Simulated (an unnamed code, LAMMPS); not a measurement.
# A ladder of settings on Ca2+ triflate in trimethyl phosphate and a fluorinated ether (TTE) and ethyl methyl carbonate at 300 K (133 atoms), part 3 of 4

Aim: see how far forces, energy, pressure and gap of Ca2+ triflate in trimethyl phosphate and a fluorinated ether (TTE) and ethyl methyl carbonate at 300 K (133 atoms) move when the settings change, and what each change costs. A setting counts as converged where the r.m.s. difference of forces stays under 1 % of the r.m.s. force.

unnamed code; Kohn-Sham DFT, PBE+D3(BJ), PAW (set soft_2), plane waves.

The cell: 26 F, 25 C, 33 O, 38 H, 2 P, 6 S and 3 Ca. The network of contacts between molecules at the start is that of the classical potential that made the cell. The density was typed from a rule of thumb and may lie off the real one at this temperature. The Brillouin zone is sampled at Γ only, in a cell whose shortest periodic width is 12 Å.

So far. Step 4 (Accuracy high): Forces differ from the reference by 0.005 meV/Å r.m.s., 5.0e-4 % of their size, well within a tolerance of 1 %. Step 5 (Charge -1 (smearing 0.025 eV, spin polarised)): Forces differ from the reference by 133 meV/Å r.m.s., 14 % of their size. It took 2.2 min and 20 cycles; the reference's time can't be set against it, since the two runs asked for unlike analyses.

## 6. Spin polarised

Spin is switched on, but no starting moments are typed.

input.yaml

```yaml
crystal:
  lattice:
    - [12.1609, 0.0, 0.0]
    - [0.0, 12.1609, 0.0]
    - [0.0, 0.0, 12.1609]
  atoms:
    [... the 133 atom lines of step 3 ...]
kpoints:
  mp_grid: { grid: [1, 1, 1] }
hamiltonian:
  xc: pbe
  dispersion: d3bj
scf:
  occupations: { method: fixed }
  lower_state_search: "off"
output:
  forces: true
  stress: true
  populations: intrinsic
  dos:
    method: { smearing: { sigma: 0.15 } }
    de: 0.1
    projected: { site_lists: { C: [C], Ca: [Ca], F: [F], H: [H], O: [O] } }
  eigenvalues: true
magnetization:
  spin_polarized: true
```

The run is started by

```sh
> dft run input.yaml --threads 4 --pin off --max-ram 8192MiB --backend cpu --events-out ev --progress --plain --runs-dir out
```

Numbers of over 12 decimals in the logs are rounded to 6 here.

Log:

```text
[...]
Crystal: 133 atoms, lattice volume = 1798.445 Å³
Basis set: ecut = 420 eV, 35033 PW (Γ), exchange–correlation on 180×180×180 points (8 copies of the dense FFT grid, shifted against one another)
Bands: 430, of which v1, the nominal top of the filled ones, is band 297 counted from 1 (296 counted from 0)
Symmetry: 1 space group operations
[...]
k-points: 1
[...]
SCF iter   1: F=—  HF=-59135.270430 eV  |F-HF|=—  |Δ(HF+E_count)|=         —  Δρ=1.27e-1 (↑1.27e-1 ↓1.27e-1)  dr2=2.95e3  dr2_m=0.00e0  M=0.000 μB ∫|m|=0.000 μB  β_m=0.30  ethr=3.10e-3  ⟨swp⟩=20.0  Hψ=4008  notcnv=0  defer=129
[...]
SCF iter   3: F=—  HF=-59026.800582 eV  |F-HF|=—  |Δ(HF+E_count)|=    6.26e1  Δρ=3.89e-2 (↑3.89e-2 ↓3.89e-2)  dr2=1.06e2  dr2_m=0.00e0  M=0.000 μB ∫|m|=0.000 μB  β_m=0.33  ethr=3.10e-3  ⟨swp⟩=8.0  Hψ=922  notcnv=0  defer=132
[...]
SCF iter  14: F=—  HF=-58984.368954 eV  |F-HF|=—  |Δ(HF+E_count)|=   4.10e-7  Δρ=2.66e-6 (↑2.66e-6 ↓2.66e-6)  dr2=3.55e-7  dr2_m=0.00e0  M=0.000 μB ∫|m|=0.000 μB  β_m=0.67  ethr=5.08e-10  ⟨swp⟩=3.0  Hψ=754  notcnv=0  defer=131
SCF iter  15: F=-58984.368954 eV  HF=-58984.368954 eV  |F-HF|=2.20e-8  |Δ(HF+E_count)|=   1.30e-7  Δρ=1.08e-6 (↑1.08e-6 ↓1.08e-6)  dr2=6.48e-8  dr2_m=0.00e0  M=0.000 μB ∫|m|=0.000 μB  ethr=1.68e-11  ⟨swp⟩=29.0  Hψ=4726  notcnv=0
SCF 1 converged in 15 iterations: F = -58984.368954 eV  dr2 = 6.48e-8
[...]
SCF converged after 15 iterations
Magnetization: 0.0000 μB (297.0000 up, 297.0000 down)
Absolute magnetization: 0.0000 μB (∫|ρ↑−ρ↓|)
[...]
Per-site moments (μB) at R_I (Å): [(0.0, 0.581165), (0.0, 0.433213), (0.0, 0.561525), (0.0, 0.562492), (0.0, 0.562492), (0.0, 0.569811), (0.0, 0.588870), (0.0, 0.442284), [...]
Free energy (F): -58984.368954 eV
[...]
Internal energy: -58984.368954 eV  (E = F + TS)
E sigma→0 (E₀):  -58984.368954 eV
Fermi energy:    -0.187800 eV
[...]
Σ components = -58984.368954   (vs F -58984.368954, Δ=0.00e0)
--- Forces (eV/Å), atoms counted from 1 ---
  atom   1  F     -0.09716814    -0.44387041    -1.19610845
  atom   2  C      1.32260583     2.03107623     0.89830642
  atom   3  F      0.38189656    -0.11201071    -0.09589191
  atom   4  C      2.08008089     1.10865589    -0.64841073
[...]
atom 133  Ca     0.15389226     0.36687313     0.28729127
  max |Σ_I F_I| component: 2.12e-4 eV/Å
--- Stress (GPa, compression-positive) ---
        1.199771       0.126053       0.181973
        0.126052       0.400253      -0.623614
        0.181973      -0.623614       0.891867
  P = ⅓ Tr σ = 0.8306 GPa (8.306 kbar)
--- Band table (eV) ---
[...]
--- intrinsic populations: 133 sites ---
  site symbol       q [e]    m [muB]
     0      F      7.3021     0.0000
     1      C      3.6194     0.0000
     2      F      7.2682     0.0000
[...]
132     Ca      8.2698     0.0000
  spilling = 0.000000 (of n_electrons = 594.000000)
```

Elapsed: 72 s, on 4 threads of Arm Neoverse V1, shared host; peak memory 2.9 GiB; 4.6 min of CPU time.

Keys that differ from the reference: magnetization.spin_polarized = true and scf.lower_state_search = "off".

Forces differ from the reference by 0.015 meV/Å r.m.s., 0.0016 % of their size. The run ended on the unpolarised solution; from a start without moments that doesn't show that none is preferred.

Numbers from this run:

| Quantity | Value |
| --- | --- |
| free energy | -58984.3690 eV |
| free energy per atom | -443.4915 eV/atom |
| SCF cycles | 15 |
| pressure | 0.8306 GPa |
| r.m.s. force component | 0.9823 eV/Å |
| longest force | 3.656 eV/Å |
| Fermi energy | -0.1878 eV |
| gap (highest filled to lowest empty level) | 4.514 eV |

Length of the force by element and coordination:

```
element  coordination  atoms  mean length of the force (eV/Å)  spread  least   most
      C           all     25                             2.12   0.745  0.778   3.61
      C             3      2                             1.00   0.227  0.778   1.23
      C             4     23                             2.22   0.694   1.16   3.61
     Ca           all      3                            0.721   0.174  0.491  0.913
      F           all     26                             1.11   0.422  0.358   2.12
      F             1     25                             1.13   0.423  0.358   2.12
      F             2      1                            0.731       0  0.731  0.731
      H           all     38                             1.08   0.608  0.352   3.06
      O           all     33                             1.61   0.794  0.188   3.51
      O             1      5                             1.38   0.535  0.475   2.00
      O             2     28                             1.65   0.825  0.188   3.51
      P           all      2                             1.41   0.241   1.17   1.65
      S           all      6                             2.81   0.772   1.40   3.66
```

Intrinsic-atomic-orbital charges by element and coordination:

```
element  coordination  atoms  mean charge (e)  spread   least    most
      C           all     25            0.108   0.449  -0.547   0.694
      C             3      2            0.664  0.0107   0.654   0.675
      C             4     23           0.0601   0.436  -0.547   0.694
     Ca           all      3             1.73  0.0015    1.73    1.73
      F           all     26           -0.270  0.0174  -0.311  -0.241
      F             1     25           -0.269  0.0157  -0.302  -0.241
      F             2      1           -0.311       0  -0.311  -0.311
      H           all     38            0.190  0.0189   0.159   0.225
      O           all     33           -0.786   0.250   -1.02  -0.296
      O             1      5           -0.833   0.166  -0.931  -0.502
      O             2     28           -0.777   0.261   -1.02  -0.296
      P           all      2             2.11  0.0162    2.09    2.13
      S           all      6             2.27  0.0208    2.23    2.30
```

States in the cell by windows of 1 eV, zero at the Fermi level; the larger projections on atomic orbitals stand beside the total:

```
from (eV)  to (eV)  total up  total down   O p   F p  C p  H s  C s
      -18      -15       0.0         0.0   0.0   0.0  0.0  0.0  0.0
      -15      -14       1.0         1.0   0.1   0.2  0.4  0.1  0.9
      -14      -13       2.6         2.6   0.8   0.2  0.6  0.9  2.5
      -13      -12       6.6         6.6   1.7   2.3  0.9  0.7  3.3
      -12      -11       8.6         8.6   2.7   1.4  1.1  3.1  6.0
      -11      -10       3.5         3.5   0.7   2.2  0.9  0.6  1.1
      -10       -9       6.7         6.7   1.1   4.5  2.2  0.7  1.1
       -9       -8      17.5        17.5   2.5  18.1  7.7  1.3  0.9
       -8       -7      17.2        17.2   8.9   9.1  7.2  1.8  0.8
       -7       -6      13.0        13.0  11.8   2.4  5.0  1.5  0.3
       -6       -5      26.1        26.1  16.7  16.8  8.3  3.6  0.2
       -5       -4      31.3        31.3  11.5  35.4  8.6  3.5  0.2
       -4       -3      29.0        29.0  12.8  34.6  6.0  2.9  0.2
       -3       -2      26.5        26.5  30.1   7.2  7.1  4.9  0.4
       -2       -1      26.1        26.1  38.5   3.6  4.3  3.1  0.6
       -1        0       9.7         9.7  17.3   0.2  0.7  0.9  0.0
        0        1       0.7         0.7   1.4   0.0  0.0  0.0  0.0
        1        4       0.0         0.0   0.0   0.0  0.0  0.0  0.0
        4        5       1.1         1.1   0.7   0.0  1.0  0.1  0.1
```

With fixed occupations the program's Fermi level is the highest filled level; weight inside the gap is the broadening of levels at its edges.

Between -26 and -18 eV lie 122 more states.

Not all projections were asked for or kept, so they needn't add up to the total.

The levels nearest the highest filled one (over half full), pooled over k-points and spins:

```
level less the highest filled one (eV)  occupation
                                -0.327           1
                                -0.327           1
                                -0.209           1
                                -0.209           1
                                     0           1
                                     0           1
                                  4.51           0
                                  4.51           0
                                  5.10           0
                                  5.10           0
                                  5.35           0
                                  5.35           0
```

## 7. Functional PBEsol+D3(BJ)

PBEsol restores the gradient expansion of exchange for slowly varying densities and usually gives shorter bonds in solids than PBE. Besides, the parameters of the dispersion term change with the functional.

This step: Kohn-Sham DFT, PBEsol+D3(BJ), PAW (set soft_2), plane waves (unnamed code).

input.yaml, the sections that differ from step 6:

```yaml
hamiltonian:
  xc: pbesol
  dispersion: d3bj
scf:
  occupations: { method: fixed }
output:
  forces: true
  stress: true
  populations: true
  dos:
    method: { smearing: { sigma: 0.08 } }
    de: 0.1
    projected: { site_lists: { C: [C], Ca: [Ca], F: [F], H: [H], O: [O] } }
  eigenvalues: true
# crystal, kpoints: as in step 6
# magnetization: removed
```

Log:

```text
[...]
Crystal: 133 atoms, lattice volume = 1798.445 Å³
Basis set: ecut = 420 eV, 35033 PW (Γ), exchange–correlation on 180×180×180 points (8 copies of the dense FFT grid, shifted against one another)
Bands: 430, of which v1, the nominal top of the filled ones, is band 297 counted from 1 (296 counted from 0)
Symmetry: 1 space group operations
[...]
k-points: 1
[...]
SCF iter   1: F=—  HF=-58242.849120 eV  |F-HF|=—  |Δ(HF+E_count)|=         —  Δρ=8.47e-3  dr2=9.90e-1  ethr=1.77e-3  ⟨swp⟩=5.0  Hψ=1610  notcnv=0  defer=131
[...]
SCF iter  10: F=—  HF=-58242.596548 eV  |F-HF|=—  |Δ(HF+E_count)|=   1.93e-7  Δρ=3.59e-6  dr2=2.06e-7  ethr=1.68e-11  ⟨swp⟩=24.0  Hψ=3683  notcnv=0
SCF iter  11: F=-58242.596548 eV  HF=-58242.596548 eV  |F-HF|=2.46e-9  |Δ(HF+E_count)|=   1.67e-8  Δρ=8.34e-7  dr2=1.39e-8  ethr=1.68e-11  ⟨swp⟩=5.0  Hψ=1553  notcnv=0
SCF 1 converged in 11 iterations: F = -58242.596548 eV  dr2 = 1.39e-8
[...]
SCF converged after 11 iterations
Free energy (F): -58242.596548 eV
[...]
Internal energy: -58242.596548 eV  (E = F + TS)
E sigma→0 (E₀):  -58242.596548 eV
Fermi energy:    -0.224236 eV
[...]
Σ components = -58242.596548   (vs F -58242.596548, Δ=0.00e0)
--- Forces (eV/Å), atoms counted from 1 ---
  atom   1  F     -0.14727333    -0.49096303    -1.54474241
  atom   2  C      1.39977760     2.47674348     0.98510790
  atom   3  F      0.59585196    -0.35141939     0.02433768
  atom   4  C      2.24690540     1.03646830    -0.76442244
[...]
atom 133  Ca     0.20876087     0.36501085     0.32683662
  max |Σ_I F_I| component: 6.72e-5 eV/Å
--- Stress (GPa, compression-positive) ---
       -0.179526       0.167682       0.145189
        0.167681      -1.032625      -0.688679
        0.145189      -0.688680      -0.556293
  P = ⅓ Tr σ = -0.5895 GPa (-5.895 kbar)
--- Band table (eV) ---
[...]
--- Löwdin populations: 133 sites ---
  site symbol       q [e]
     0      F      7.2577
     1      C      3.5539
     2      F      7.2220
[...]
132     Ca      8.2738
  spilling = 0.014345 (of n_electrons = 594.000000)
```

It took 47 s on 4 threads; peak memory 2.6 GiB.

Forces differ from the reference by 156 meV/Å r.m.s., 16 % of their size; the pressure by -1.4 GPa and the gap by -0.011 eV.

## 8. All settings compared

Differences are against the plane-wave reference (Kohn-Sham DFT, PBE+D3(BJ), PAW (set soft_2), plane waves), whose r.m.s. force component is 0.982 eV/Å. Energies are set beside the reference only for runs with its functional, potentials and electron count. Times are for 4 threads of Arm Neoverse V1, shared host. The reference's time includes ELF and grids, which some other runs skip.

```
                                          run  Δ force, r.m.s. (meV/Å)  share of r.m.s. force (%)  Δ energy (meV/atom)  Δ pressure (GPa)  Δ gap (eV)  cycles     time  host memory (GiB)
                                    reference                        -                          -                    -                 -           -      11     56 s                2.6
                                accuracy high                    0.005                     5.0e-4                    0                 0      1.0e-4      13     55 s                2.6
charge -1 (smearing 0.025 eV, spin polarised)                      133                       13.5                    -                 -           -      20  2.2 min                4.2
                             spin polarised §                    0.015                     0.0016                    0                 0      1.0e-4      15     72 s                2.9
                     functional PBEsol+D3(BJ)                      156                       15.8                    -             -1.42     -0.0109      11     47 s                2.6
```

§ No starting moments were typed, so this run doesn't test for magnetism.

## 9. The reference in detail

With the settings judged, the reference run is read for its physics.

Neighbours are counted within 1.34 Å (H-C), 1.73 Å (O-C), 1.88 Å (O-S), 2.93 Å (O-Ca), 2.02 Å (O-P), 1.62 Å (F-C), 2.77 Å (F-Ca), 1.85 Å (C-C), 2.21 Å (C-S).

Length of the force by element and coordination:

(Unchanged from step 6.)

Löwdin charges by element and coordination (they lack the spilled electrons, 0.064 e an atom on average):

```
element  coordination  atoms  mean charge (e)  spread   least    most
      C           all     25            0.188   0.443  -0.471   0.748
      C             3      2            0.714  0.0098   0.704   0.724
      C             4     23            0.142   0.433  -0.471   0.748
     Ca           all      3             1.74  0.0016    1.73    1.74
      F           all     26           -0.224  0.0202  -0.268  -0.190
      F             1     25           -0.222  0.0186  -0.262  -0.190
      F             2      1           -0.268       0  -0.268  -0.268
      H           all     38            0.207  0.0209   0.173   0.245
      O           all     33           -0.656   0.208  -0.864  -0.237
      O             1      5           -0.688   0.129  -0.765  -0.432
      O             2     28           -0.650   0.219  -0.864  -0.237
      P           all      2             2.14  0.0159    2.13    2.16
      S           all      6             2.33  0.0215    2.29    2.36
```

Density of states as counts of states in windows of 1 eV (from the Fermi level), total and the larger projections:

```
from (eV)  to (eV)  total   O p   F p  C p  H s
      -14      -13    5.2   0.8   0.2  0.6  0.9
      -13      -12   13.3   1.7   2.3  0.9  0.7
      -12      -11   17.2   2.7   1.4  1.1  3.1
      -11      -10    6.9   0.7   2.2  0.9  0.6
      -10       -9   13.3   1.1   4.5  2.2  0.7
       -9       -8   35.0   2.5  18.1  7.7  1.3
       -8       -7   34.3   8.9   9.1  7.2  1.8
       -7       -6   25.9  11.8   2.4  5.0  1.5
       -6       -5   52.3  16.7  16.8  8.3  3.6
       -5       -4   62.6  11.5  35.4  8.6  3.5
       -4       -3   57.9  12.8  34.6  6.0  2.9
       -3       -2   52.9  30.1   7.2  7.1  4.9
       -2       -1   52.1  38.5   3.6  4.3  3.1
       -1        0   19.5  17.3   0.2  0.7  0.9
        0        1    1.4   1.4   0.0  0.0  0.0
        1        4    0.0   0.0   0.0  0.0  0.0
        4        5    2.2   0.7   0.0  1.0  0.1
```

With fixed occupations the program's Fermi level is the highest filled level; weight inside the gap is the broadening of levels at its edges.

Between -26 and -14 eV lie 124 more states.

Not all projections were asked for or kept, so they needn't add up to the total.

The levels nearest the highest filled one (over half full), pooled over k-points and spins:

```
level less the highest filled one (eV)  occupation
                                -0.734           2
                                -0.489           2
                                -0.410           2
                                -0.327           2
                                -0.209           2
                                     0           2
                                  4.51           0
                                  5.10           0
                                  5.35           0
                                  5.39           0
                                  5.47           0
                                  5.59           0
```

Valence density in the bc plane at fractional x = 0.406, with atoms of C and O and H and P and F within 0.2 Å of it. It is the smooth field of the valence electrons, not physical close to the nuclei.

Ten steps, logarithmic in the rise over the least value, from '0' (0.00 × 1e0 e/Å³) to '9' (7.98 × 1e0 e/Å³), each cell a mean:
```
0011344444322345420014786434553100
0134554234322345420001332112221000
1257875444321122210000000000100000
1368875322110000000000001112221000
0135542100000000000011122356753100
0011110000000001232223444579985210
0000000000000013565456654567864100
0011000000000013566656654444431000
1233210000000013566544432221110000
1344310000000002465321111112221100
1233211222111001243200011233332100
0111112566421100011000013543321000
0000013677421100000000024543110000
0000002455310000111221112221000000
0000001233210001223342100000000000
0000000233210013444332100000000000
0000000111100024553211000000000000
0000000000000012332100000111000000
0001110000000000100000012454200000
0012221100000000000000025898520000
0012234421000000000000025898520000
0001368863101221000001123566420000
0001379974112442100014676666532000
0001357753212343210026998656653100
```
Columns run along b (12.2 Å), rows up along c (12.2 Å). Atoms in or near the plane, at fractional coordinates: C at (0.52, 0.67), O at (0.82, 0.76), H at (0.74, 0.48), P at (0.21, 0.93), O at (0.20, 0.06), H at (0.46, 0.94), H at (0.47, 0.30), F at (0.77, 0.16).

(Part 3 of 4 ends here.)

[Logs are printed without paths, hosts, clocks, repeated set-up lines and the standing remarks that a program may print on its own settings, such as how far it seeks lower states.]

[Hosts, paths, dates, database ids (printed as entryN), source tags and the programs' standing remarks are cut or masked in the printed files.]
